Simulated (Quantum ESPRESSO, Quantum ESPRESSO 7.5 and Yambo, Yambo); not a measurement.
# Converging GW for Te2Pt (1T monolayer) in Yambo

Wanted: a converged G0W0 gap of Te2Pt (1T monolayer), or an estimate of the limit.

Calculated with Quantum ESPRESSO 7.5 and Yambo 5.3.0; PBE and many-body steps on it, plane waves.

### Step 1. The starting structure

The cell holds 3 atoms: 1 Pt and 2 Te. Cell: a = 4.026 Å, b = 4.026 Å, c = 16.000 Å, α = 90.0°, β = 90.0°, γ = 120.0°. Vacuum lies along c.

The structure was relaxed with PBE. The runs that relaxed it are not among those shown. Spin-orbit coupling is left out unless a step names it.

### Step 2. Empty states on the mesh, 6×6×1 mesh, 331 bands

This step: Quantum ESPRESSO 7.5; DFT, PBE, plane waves, norm-conserving pseudopotentials.

The sums over transitions need many empty states on a uniform mesh; this step solves for them.

File pw.in:

```
&control
  calculation = 'nscf'
  prefix = 'x'
  outdir = 'o'
  pseudo_dir = 'pseudo'
/
&system
  ibrav = 0
  nat = 3
  ntyp = 2
  ecutwfc = 88.0
  nbnd = 331
  force_symmorphic = .true.
/
&electrons
  conv_thr = 1e-9
  electron_maxstep = 80
  diago_full_acc = .true.
  diago_thr_init = 5e-6
/
ATOMIC_SPECIES
  Pt 195.08 Pt.upf
  Te 127.6 Te.upf
CELL_PARAMETERS angstrom
  4.0263587257 0.0000000001 0.0000000000
  -2.0131793629 3.4869289412 0.0000000000
  0.0000000000 0.0000000000 16.0000000000
ATOMIC_POSITIONS crystal
  Pt 0.0000000000 0.0000000000 0.5000000000
  Te 0.3333333333 0.6666666667 0.5870231915
  Te 0.6666666667 0.3333333333 0.4129768085
K_POINTS automatic
  6 6 1 0 0 0
```

The run is started by

```bash
> OMP_NUM_THREADS=1 mpirun -n 8 pw.x -nk 4 -in pw.in > pw.out
```

Log:

```text
Program PWSCF v.7.5 starts

     This program is part of the open-source Quantum ESPRESSO suite
     for quantum simulation of materials; please cite
         "P. Giannozzi et al., J. Phys.:Condens. Matter 21 395502 (2009);
         "P. Giannozzi et al., J. Phys.:Condens. Matter 29 465901 (2017);
         "P. Giannozzi et al., J. Chem. Phys. 152 154105 (2020);
     in publications or presentations arising from this work. More details at

     Atomic positions and unit cell read from directory:
     o/x.save/

     Message from routine setup:
[...]
20.1235  20.1445  20.6212  20.6265  21.1528  21.2773  21.7472  21.9557
     [... 30 further rows ...]
    68.0649  68.2450  68.5607  68.6368  68.7332  69.0516  69.1054  69.3303
    69.4112  69.6104  69.6664

          k = 0.0000-0.5774 0.0000 ( 21120 PWs)   bands (ev):

     [... further k-points ...]

     highest occupied, lowest unoccupied level (ev):     1.5901    2.5785

     XML data file, pseudopotentials, collected wavefunctions

=------------------------------------------------------------------------------=
   JOB DONE.
=------------------------------------------------------------------------------=
```

Wall time 1.9 min (8 MPI ranks of Arm Neoverse V2, shared host); peak memory 2.9 GiB.

Numbers from this step:

```
gap                                                           : 0.9884 eV
k of the valence top                                          : 0, 0, 0
k of the conduction bottom                                    : 0, 0.1667, 0
least direct gap                                              : 1.252 eV
k points computed                                             : 7
lowest point of the top converged band, above the valence top : 67.0093 eV
```

On this mesh the gap is 0.988 eV.

The density comes from a self-consistent run that is not shown.

### Step 3. Conversion and set-up

This step: Yambo 5.3.0; conversion and set-up on PBE, plane waves, norm-conserving pseudopotentials.

The states are converted to the many-body program's format and the q mesh is built.

The run is started by

```bash
> (cd o/x.save; p2y > p2y.log; mv SAVE ../..); yambo > setup.log
```

Log:

```text
 Yambo, version 5.3.0

 [02] CORE Variables Setup
 =========================

  [02.01] Unit cells
  ==================

  Cell kind             :  HCP
  Atoms in the cell     :  Pt  Te
  number of Pt atoms    :  1
  number of Te atoms    :  2

  List of atomic masses
  Mass of Pt    :  195.0800
  Mass of Te    :  127.6000

  List of atomic coordinates    : [cc]
  Pt1       :   0.00000   0.00000  15.11781  order 1
  Te1       : -0.44343E-09   4.3929       17.749      order 2
  Te2       :   3.80436   2.19645  12.48661  order 3

[...]
BZ  Q-points                                      :   36

 K/Q-points units:
 rlu = crystal or reduced units; cc = cartesian coordinates; iku = interal k-units

 Q [1]          [rlu]:  0.000000  0.000000  0.000000
 Q [2]          [rlu]:  0.10489E-16  0.16667       0.0000
 Q [3]          [rlu]:  0.20978E-16  0.33333       0.0000
 Q [4]          [rlu]: -0.31467E-16 -0.50000       0.0000
 Q [5]          [rlu]:  0.166667  0.166667  0.000000
 Q [6]          [rlu]:  0.166667  0.333333  0.000000
 Q [7]          [rlu]:  0.333333  0.333333  0.000000

  [03.01] X indexes
  =================

   [03.01.01] Sigma indexes
   ========================

 [06] Game Over & Game summary
```

### Step 4. 94 bands, 81.6 eV

G0W0 replaces the xc potential by the self-energy, built once from these orbitals. Only a window of levels is corrected, while the sums run over the empty bands that the input names.

This step: G0W0 on PBE, plane waves, norm-conserving pseudopotentials.

File gw1.in:

```
HF_and_locXC
gw0
dyson
ppa
em1d
rim_cut
rim_w
RandQpts= 3000000
RandGvec= 100 RL
CUTGeo= "slab z"
RandGvecW= 9 RL
EXXRLvcs= 88 Ry
VXCRLvcs= 352 Ry
Chimod= "HARTREE"
% BndsRnXp
 1 | 94 |
%
NGsBlkXp= 6 Ry
% LongDrXp
 1 | 1 | 0 |
%
% GbndRnge
 1 | 94 |
%
DysSolver= "n"
ExtendOut
PPAPntXp= 27.21138 eV
% QPkrange
 1 | 1 | 32 | 35 |
 2 | 2 | 32 | 35 |
%
```

The run is started by

```bash
> OMP_NUM_THREADS=1 mpirun -n 8 yambo -F gw1.in -J gw1 -C gw1 > gw1.log
```

Log:

```text
 Yambo, version 5.3.0

 [02] CORE Variables Setup
 =========================

  [... cell, symmetries and grids as in the set-up ...]

  [02.05] Energies & Occupations
  ==============================

  [X] === General ===
  [X] Electronic Temperature                        :  0.000000  0.000000 [eV K]
  [X] Bosonic    Temperature                        :  0.000000  0.000000 [eV K]
  [X] Finite Temperature mode                       : no
  [X] El. density                                   :  0.29381E+24 [cm-3]
  [X] Fermi Level                                   :  1.590123 [eV]

  [X] === Gaps and Widths ===
  [X] Conduction Band Min                           :  0.988376 [eV]
  [X] Valence Band Max                              :  0.000000 [eV]
  [X] Filled Bands                                  :   33
  [X] Empty Bands                                   :    34   331
  [X] Direct Gap                                    :  1.251669 [eV]
  [X] Direct Gap localized at k                     :  2
  [X] Indirect Gap                                  :  0.988376 [eV]
  [X] Indirect Gap between kpts                     :  1  2
  [X] Last valence band width                       :  1.626981 [eV]
  [X] 1st conduction band width                     :  1.331347 [eV]

 [03] Transferred momenta grid and indexing
 ==========================================

 IBZ Q-points                                      :   7
 BZ  Q-points                                      :   36

 K/Q-points units:
 rlu = crystal or reduced units; cc = cartesian coordinates; iku = interal k-units

 Q [1]          [rlu]:  0.000000  0.000000  0.000000
 Q [2]          [rlu]:  0.10489E-16  0.16667       0.0000
 Q [3]          [rlu]:  0.20978E-16  0.33333       0.0000
 Q [4]          [rlu]: -0.31467E-16 -0.50000       0.0000
 Q [5]          [rlu]:  0.166667  0.166667  0.000000
 Q [6]          [rlu]:  0.166667  0.333333  0.000000
 Q [7]          [rlu]:  0.333333  0.333333  0.000000

 [04] Coloumb potential Random Integration (RIM)
 ===============================================

 Performing RIM of v_slab

  [04.01] RIM initialization
  ==========================

  * Diagonal components only detected *

  8 x (sBL volume)        :  0.036363 [a.u.]
  sBZ random points       :  3000000
  Points outside the sBZ  :  24000829
  RL volume               :  0.163632 [a.u.]
  Integrated volume       :  0.163626 [a.u.]

  [04.02] RIM integrals
  =====================

  Gamma point sphere radius             :  0.037316 [a.u.]
  Points outside the sphere             :  2398884
  [Int_sBZ(q=0) 1/q^2]*(Vol_sBZ)^(-1/3) =:  7.503529
                                 should be <:  7.795600

  Summary of Coulomb integrals for non-metallic bands |Q|[au] RIM/Bare

  Q [1] 0.100000E-4 0.962534 * Q [2] 0.158923 1.004849
  Q [5] 0.275263 1.026749 * Q [3] 0.317846 1.024868
  Q [6] 0.420471 1.018088 * Q [4] 0.476769 1.014599
  Q [7] 0.550525 1.011464
  Non-periodic chartesian directions : none
  Optical renormalization            :  30.23562 [au]
  Polarizability dimension           : length

 [05] Coloumb potential CutOffslab
 =================================

 Cut directionsZ
 Slab Cutoff:Z
 Symmetry test passed : yes

 [06] Dipoles
 ============

  [06.01] Setup: observables and procedures
  =========================================

  [WARNING] [x,Vnl] slows the Dipoles computation. To neglect it rename the ns.kb_pp file

 [07] Dynamic Dielectric Matrix (PPA)
 ====================================

 [SLK-Inversion]  Pools        :  2
 [SLK-Inversion]  BLACS grid   :  2  2

 [WR./gw1//ndb.pp]---------------------------------------------------------------
  Brillouin Zone Q/K grids (IBZ/BZ)                :    7   36    7   36
  RL vectors                                       :  24971 [WF]
  Coulomb cutoff potential                         : slab z
  Electronic Temperature                           :  0.000000 [K]
  Bosonic    Temperature                           :  0.000000 [K]
[...]
X Time ordering                                  : R
  X Hxc Kernel                                     : HARTREE
  X Drude frequency                                :  0.000000  0.000000
  X poles                                          :  100.0000 [o/o]
  RL vectors in the sum                            :  24971
  [r,Vnl] included                                 : yes
  Field direction                                  :  0.707107E-5  0.707107E-5   0.00000
  BZ energy Double Grid                            : no
  BZ energy DbGd points                            : 0
  BZ Q point size factor                           : -1.000000
  X Optical Averaged directions                    : none

 [08] Local Exchange-Correlation + Non-Local Fock
 ================================================

 [VXC] Plane waves :  168973
 [EXS] Plane waves :  21163

 QP @ state[ 1 ] K range:  1  2
 QP @ state[ 1 ] b range:   32   35

 [xc] Functional : Perdew, Burke & Ernzerhof(X)+Perdew, Burke & Ernzerhof(C)
 [xc] LIBXC used to calculate xc functional
  PP Number of Atomic Species                      :  2
  NLCC RL compoments                               :  168973
  PP Number of Atomic Species                      :  2
  NLCC RL compoments                               :  168973

 [xc] E_xc :  -52.48704 [Ha]
      E_xc :  -104.9741 [Ry]

  Local XC kind (lXC) : Perdew, Burke & Ernzerhof(X)+Perdew, Burke & Ernzerhof(C)
  Non-Local XC kind (nlXC) : Hartree-Fock

  Corrections @ K [1] :  [eV]
 <32|nlXC|32> = -14.69097  0.65004E-17 <32|lXC|32> = -13.72444  0.29643E-31
 <33|nlXC|33> = -14.69094 -0.34246E-17 <33|lXC|33> = -13.72444 -0.94408E-16
 <34|nlXC|34> = -13.15161 -0.12231E-17 <34|lXC|34> = -16.45886 -0.19812E-31
 <35|nlXC|35> = -13.15164 -0.44662E-17 <35|lXC|35> = -16.45885 -0.18882E-15

  Corrections @ K [2] :  [eV]
 <32|nlXC|32> = -15.86062 -0.35504E-17 <32|lXC|32> = -14.44052 -0.44285E-32
 <33|nlXC|33> = -13.36597 -0.32701E-17 <33|lXC|33> = -12.15444  0.67139E-30
 <34|nlXC|34> = -12.47859  0.32021E-17 <34|lXC|34> = -15.21003 -0.80899E-28
 <35|nlXC|35> = -12.41593  0.16988E-17 <35|lXC|35> = -15.78572  0.37763E-15

 [09] Dyson equation: Newton solver
 ==================================

  [09.01] RIM-W interpolation
  ===========================

  [WARNING] RIM-W works only for 2D semiconductors with slab cutoff
  Found compatible q grid: 2D
  q_min[ 1 ]:  0.16667      0.51648E-11   0.0000     [rlu]
   0.166667  0.083333  0.000000 [iku]
  q_min[ 2 ]:  0.40403E-11  0.16667       0.0000     [rlu]
  -0.73943E-12  0.16667       0.0000     [iku]
  G-vectors :   9
  G-vectors loaded:   63
  Number of interpolated frequencies:  2

  Evaluating coefficients q = 0
  Evaluating coefficients q = 0

  [09.02] RIM-W integrals
  =======================

  8 x (sBL volume)        :  0.036363 [a.u.]
  sBZ random points       :  3000000
  Points outside the sBZ  :  24000829
  RL volume               :  0.163632 [a.u.]
  Integrated volume       :  0.163626 [a.u.]

  [09.03] RIM integrals
  =====================

  Comparison between head Wc = W - v averages: < Wc > [au] RIM-W/RIM

   < -Wc [Q = 1] > 0.406093E-1 0.919322E-4 * < -Wc [Q = 2] > 0.005657 0.005499
   < -Wc [Q = 3] > 0.001045 0.001024 * < -Wc [Q = 4] > 0.353036E-3 0.349529E-3
   < -Wc [Q = 5] > 0.001529 0.001495 * < -Wc [Q = 6] > 0.497500E-3 0.491781E-3
   < -Wc [Q = 7] > 0.229080E-3 0.226470E-3

  Comparison between head Wc = W - v averages: < Wc > [au] RIM-W/RIM

   < -Wc [G = 1,G`=0] > 0.406093E-1 0.919322E-4 * < -Wc [G = 2,G`=0] >-0.001930 0.000000
   < -Wc [G = 3,G`=0] >-0.001931 0.000000 * < -Wc [G = 4,G`=0] >-0.126132E-4  0.00000
   < -Wc [G = 5,G`=0] >-0.125794E-4  0.00000 * < -Wc [G = 6,G`=0] > 0.140916E-3  0.00000
   < -Wc [G = 7,G`=0] > 0.140894E-3  0.00000 * < -Wc [G = 8,G`=0] >-0.210145E-4  0.00000
   < -Wc [G = 9,G`=0] >-0.210164E-4  0.00000

 [10] G0W0 (W PPA)
 =================

 [  GW  ] Bands range     :    1   94
 [GW/PPA] G damping       :  0.100000 [eV]

 QP @ state[ 1 ] K range:  1  2
 QP @ state[ 1 ] b range:   32   35

  Sc/G bands                                       :    1   94
  Sc/G damping                                     :  0.100000 ev
  Sc bands terminator                              : no
  Sx RL components                                 :  21163

  QP @ state[ 1 ] K range                          :  1  2
  QP @ state[ 1 ] b range                          :   32   35
  GF energies kind                                 : Perdew, Burke & Ernzerhof(X)+Perdew, Burke & Ernzerhof(C)
  GF WF`s kind                                     : Perdew, Burke & Ernzerhof(X)+Perdew, Burke & Ernzerhof(C)
  Xs energies kind                                 : Perdew, Burke & Ernzerhof(X)+Perdew, Burke & Ernzerhof(C)
  Xs WF`s kind                                     : Perdew, Burke & Ernzerhof(X)+Perdew, Burke & Ernzerhof(C)

 [14] Game Over & Game summary
```

This step gave:

* G0W0 gap on the points computed: 1.755 eV
* starting gap on the mesh: 0.9884 eV
* k of the valence top: 0, 0, 0
* k of the conduction bottom: 0, 0.1667, 0
* least direct G0W0 gap on the computed points: 2.026 eV
* Z at the valence top: 0.7236
* Z at the conduction bottom: 0.7171

The gap on the mesh goes from 0.99 eV to 1.76 eV, a correction of +0.77 eV.

(Part 1 of 2 ends here.)

[Paths, hosts, dates, memory and timing lines, banners, echoed tables and standing remarks are left out of the program output.]

[Logs are printed without paths, hosts, clocks, repeated set-up lines and the standing remarks that a program may print on its own settings, such as how far it seeks lower states.]

[Runs of the session that timed out or met a known fault of the program may be left out.]

[Hosts, paths, dates, database ids (printed as entryN), source tags and the programs' standing remarks are cut or masked in the printed files.]
